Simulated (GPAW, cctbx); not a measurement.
# GaAs with Al on a Ga site: deformation density and structure factors from DFT

Question: by how much does bonding change the X-ray structure factors of GaAs with Al on a Ga site, and what does a routine refinement make of it?

The cell is our own: GaAs with Al on a Ga site, neutral, in a cell of 16 atoms, repeated periodically, so this is a dense ordered array of defects; cell and atoms are relaxed. All numbers below are calculated.

## 1. Relax the structure

The density hangs on the geometry, so cell and atoms are relaxed first, with the symmetry held. The cutoff is set higher than for the density because stress converges slowly with plane waves.

Settings: GPAW 26.7.0, PBE, 570 eV, 2×2×2 k-points, Fermi–Dirac width 0.1 eV, BFGS to 0.04 eV/Å.

```console
$ OMP_NUM_THREADS=1 mpirun -n 8 gpaw python run.py > gpaw.log
```

```text
BFGS:    0      -65.919147        0.153788
BFGS:    1      -65.921103        0.126309
BFGS:    2      -65.928524        0.099624
BFGS:    3      -65.929254        0.093313
BFGS:    4      -65.932818        0.109121
BFGS:    5      -65.935978        0.095528
BFGS:    6      -65.937818        0.039817
cell  8.1713 8.1713 8.1713  60.00 60.00 60.00
volume 385.799 A^3, largest force 0.033 eV/A, largest stress 0.01 GPa
```

After 6 steps the volume has changed by +1.5 % and the energy by -0.019 eV; the largest stress left is 0.01 GPa. It took 55 s on 8 cores of Arm Neoverse V2 (shared host), peak memory 2 GiB.

Shortest distances after relaxation: Al–As 2.486 Å, As–Ga 2.503 Å, As–As 4.059 Å, Ga–Ga 4.079 Å.

Relaxed structure: F-43m (no. 216), a = 11.5560 Å, b = 11.5560 Å, c = 11.5560 Å, α = 90.00°, β = 90.00°, γ = 90.00°.

```
atom  mult.       x       y       z
 As1     16  0.1242  0.8758  0.8758
 As2     16  0.1250  0.1250     5/8
 Ga1     24     1/4     3/4  0.9996
 Ga2      4     1/2       0       0
 Al1      4       0       0       0
```

## 2. Density and charge transfer

X-rays see the whole electron density, so the PAW density is rebuilt with its core regions. Subtracting spherical free atoms from the same code cancels the cores and leaves the deformation density Δρ, the part due to bonding.

Settings: PBE, 450 eV, 3×3×3 k-points, Fermi–Dirac width 0.1 eV; supercell of 16 atoms.

```console
$ OMP_NUM_THREADS=1 mpirun -n 8 gpaw python run.py > gpaw.log
```

```text
|iter:   1|       0s |  -67.751756 | -0.62 |       |
|iter:   2|       1s |  -67.627251 | -2.61 | -0.88 |
|iter:   3|       1s |  -67.135847 | -2.13 | -0.92 |
...
|iter:   8|       5s |  -67.042638c| -6.40 | -3.27 |
|iter:   9|       5s |  -67.042642c| -7.52c| -3.78 |
|iter:  10|       6s |  -67.042642c| -8.15c| -4.28c|
```

```text
grid (80, 80, 80)  electrons 494.000  moved by bonding 3.731 e
deformation density beyond 0.5 A of the nuclei: max 0.148, min -0.074 e/A^3
```

Deformation density in a plane through the shortest contact of the Al atom at the origin, in 0.01 e/Å³ (clipped at ±99); x from -1.6 to 4.1 Å, y from 2.4 down to -2.4 Å:

```text
  6   .   .   .  -4  -2  -2  -1  -1  -1  -1  -1  -1  -1  -1  -1
  4  -4   .  -3   0   0  -1  -1  -1  -1  -1  -1  -1  -1  -1  -1
  2   1   5  10   8   3   0  -1  -1  -1  -1  -1   0  -1  -1  -1
  1   4  11  14  10   3  -1  -1   0  -1  -2  -1   1   1   0  -1
  0   1   5   6   3  -2  -2   2   3   0  -4  -3   1   1   0  -1
 -2  -3  -4  -3   .  -3  -1   7  10   3  -3   .  -3  -1  -1  -1
 -3  -5  -7  -2   .   .   1  11  15   4   .   .  -2  -3  -1  -1
 -2  -3  -5  -5   .  -3  -2   7  10   3  -4   .  -2   0   0  -1
 -1  -2  -2  -3  -6  -7  -4   1   4   2   1   5   9   7   2   0
 -1  -1  -1  -2  -3  -4  -3  -1   0   1   4  10  11   6   1  -1
 -1  -1  -1  -1  -2  -2  -2  -1  -1   0   2   3   1  -3  -4  -1
 -1  -1  -1  -1  -1  -2  -1  -1  -1  -2  -2  -4  -4   .  -4  -2
 -1  -1  -1  -1  -1  -1  -1  -1  -1  -2  -3  -5   .   .   .  -3
```

Atoms in or within 0.15 Å of the plane: As (2.5, 0.0), As (-0.8, 2.3), Ga (3.3, -2.4), Al (0.0, 0.0) Å. Dots mark points within about 0.45 Å of a nucleus; large values next to them are atomic features.

Along the shortest contact from the Al atom at the map's origin, Al–As at 2.49 Å, Δρ is +0.14 e/Å³ at the midpoint and highest, +0.15, 1.37 Å from Al (points within 0.5 Å of a nucleus left out): a bond charge, the mark of covalency. At the midpoints of other shortest contacts it is +0.12 (As–Ga, 2.50 Å) e/Å³. Point values carry grid noise of about 0.01 e/Å³. The run needed 10 iterations, 15 s.

Voronoi charges that stand out: Al16 +0.200, Ga15 +0.125, As1 -0.151, As2 -0.151, As3 -0.151, As4 -0.159 e; medians by element: As -0.155, Ga +0.152, Al +0.200 e.

## 3. From the density to structure factors

The Fourier components of Δρ, added to those of the free atoms, give the static X-ray structure factors; the Mott–Bethe relation turns them into the Fourier components V of the potential that fast electrons feel.

```text
static structure factors of the conventional cell: F in electrons, V (Mott-Bethe) in volts
   h  k  l      d  |F| table  |F| free   |F| DFT   change   |V| free  |V| DFT  change %
   1  1  1  6.6719    67.996    67.921    67.859   -0.062     0.144    0.152      5.7
   0  2  0  5.7780    65.497    65.422    65.343   -0.079     0.133    0.141      5.9
   0  2  2  4.0857    68.564    68.535    68.436   -0.098     0.169    0.174      2.9
   1  3  1  3.4843    66.386    66.377    66.359   -0.018     0.166    0.166      0.4
   2  2  2  3.3359  1201.726  1202.673  1207.754    5.082     6.538    6.371     -2.6
   0  4  0  2.8890   110.200   110.671   113.744    3.073     0.625    0.549    -12.2
   1  3  3  2.6511    68.045    67.959    67.940   -0.019     0.189    0.190      0.2
   0  4  2  2.5840    67.791    67.687    67.722    0.035     0.189    0.189     -0.4
   2  4  2  2.3589    62.698    62.517    62.551    0.034     0.171    0.170     -0.5
   3  3  3  2.2240    55.476    55.244    55.367    0.123     0.143    0.141     -1.7
   1  5  1  2.2240    67.004    66.769    66.843    0.074     0.192    0.191     -0.6
   0  4  4  2.0428  1474.663  1471.697  1468.391   -3.306     6.248    6.289      0.7
   1  5  3  1.9533    56.309    55.978    56.024    0.046     0.149    0.149     -0.3
   2  4  4  1.9260    54.228    53.892    53.869   -0.023     0.141    0.142      0.2
```

The largest X-ray change is +5.08 e on 222, 0.4 % of |F|. For electrons V goes as (Z − F)/g², so a change of F counts against Z − F, which is small at low angle and wherever the atoms' terms cancel: |V| of 040 moves by -12.2 % (0.62 to 0.55 V) against +2.8 % in |F|. The last three rows still change by up to 3.31 e; the table stops while the angles are still low. The tabulated Hartree–Fock atoms differ from the free DFT atoms by up to 2.96 e, so the choice of reference atom matters too.

The weak rows with an odd index exist only through the defect array; among them the largest relative change is on 333, which goes from 55.24 to 55.37 e (+0.2 %).

## 4. What a spherical-atom refinement makes of it

Routine crystallography fits spherical atoms. To see the bias, intensities are simulated from tabulated atoms plus the DFT change ΔF, so that bonding alone can misfit (17836 reflections of the full sphere, merged to the counts below, to 0.45 Å, 1 % proportional noise plus counting noise, assumed isotropic U as listed, Δρ smeared by the mean U) and refined with cctbx over different ranges.

| range | data | R1 | GooF | U As1 (true 0.0052) | U As2 (true 0.0052) | U Ga1 (true 0.0054) | U Ga2 (true 0.0054) | largest shift (Å) | Δρ max, min (e/Å³) |
| --- | --- | --- | --- | --- | --- | --- | --- | --- | --- |
| all data | 939 | 0.0091 | 0.98 | 0.0052 | 0.0052 | 0.0054 | 0.0054 | 0.0002 | 0.23, -0.32 |
| low resolution, d > 0.84 | 173 | 0.0059 | 0.99 | 0.0051 | 0.0051 | 0.0053 | 0.0054 | 0.0006 | 0.10, -0.14 |
| high order, d < 0.75 | 706 | 0.0122 | 0.97 | 0.0052 | 0.0052 | 0.0054 | 0.0054 | 0.0000 | 0.23, -0.22 |
| occupancies free, d > 0.7 | 280 | 0.0060 | 1.00 | 0.0052 | 0.0052 | 0.0054 | 0.0053 | 0.0002 | 0.13, -0.19 |

With all data GooF is 0.98, so at this noise the bonding hardly shows; the top residual peak lies 2.08 Å from As and 2.67 Å from As. No U is off by more than 3 s.u. at low resolution. With As1 held at 1 and the scale free, the other occupancies refine to As2 1.000(0.001), Ga1 0.999(0.001), Ga2 0.997(0.002) and Al1 1.002(0.005), within three s.u. of full.

## 5. Answer

Bonding moves 3.73 e in the primitive cell of GaAs with Al on a Ga site and changes the structure factors of the conventional cell in the table above by at most 5.08 e (222, 0.4 %), and among reflections above 2 % of the strongest by up to 2.8 % (040). The shortest bond, Al–As, has Δρ = +0.14 e/Å³ at its midpoint, a covalent bond charge. With all data GooF is 0.98, so at this noise the bonding hardly shows. Limits: static density, frozen cores, no spin–orbit coupling; a small neutral cell, so defects interact.

[Outputs are excerpts: Python notices, other lines and further rows are left out; steps that failed or that the build refused (PBEsol, TPSS) are not shown.]

[Logs are printed without paths, hosts, clocks, repeated set-up lines and the standing remarks that a program may print on its own settings, such as how far it seeks lower states.]
